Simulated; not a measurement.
Records of electronic-structure calculations.

**Lattice dynamics of SrBe2In2 (built on the sites of a database entry of SrMg2Bi2)**

It takes space group P-3m1 (No. 164, trigonal). The conventional cell has a = 4.350 Å, b = 4.350 Å, c = 7.261 Å, α = 90.00°, β = 90.00°, γ = 120.00°. Nearest to Sr lie 6 Be at 3.34 Å and 6 In at 3.56 Å. Nearest to Be lie 4 In at 2.53 Å and 3 Sr at 3.34 Å. Nearest to In lie 4 Be at 2.53 Å and 3 In at 3.34 Å and 3 Sr at 3.56 Å. Farther neighbours are not listed.

```yaml
method: DFT r2SCAN, scalar-relativistic, plane waves, PAW
program: unnamed code
settings_of_one_run: cutoff 500 eV, 10×10×6 k-mesh, 2×2×1 q-mesh, Methfessel-Paxton occupations, smearing width 0.2 eV
cost: 2 runs, 13 min in all on 8 threads of Arm Neoverse V2, shared host (the runs of this entry)
notes: The structure was built from a prototype and need not be the compound’s stable phase. The program’s warnings: eigensolver not converged and vibrations at or below zero. The q mesh is too sparse to interpolate, so only the solved wavevectors are given. With no gap, or one that is small against the smearing, the frequencies hang on the k mesh and the smearing, most of all near Kohn anomalies. A phonon run warned that its eigensolver left some bands unconverged in a pass. The starting cell was built on a prototype and not taken from a measurement, so the phase need not exist. These are harmonic frequencies at zero temperature: anharmonic shifts, linewidths and thermal expansion are left out.
space_group_within_0p01_a: P-3m1
volume_per_atom: 23.8 Å³
electronic_character: no gap on this mesh
highest_optical_mode_at_the_zone_centre_no_lo_to_term: 387 cm⁻¹
lowest_optical_zone_centre_mode: 61.4 cm⁻¹
lowest_mode_on_the_q_mesh_acoustic_modes_at_gamma_apart: 60.7 cm⁻¹
imaginary_modes_on_the_2x2x1_q_mesh: none
```

The structure is a minimum as far as tested: no mode is imaginary at the 2 irreducible wavevectors of the 2×2×1 mesh, and the softest away from the acoustic zeros lies at 61 cm⁻¹. The optical modes at Γ span 61 to 387 cm⁻¹.

[Logs are printed without paths, hosts, clocks, repeated set-up lines and the standing remarks that a program may print on its own settings, such as how far it seeks lower states.]

[Hosts, paths, dates, database ids (printed as entryN), source tags and the programs' standing remarks are cut or masked in the printed files.]
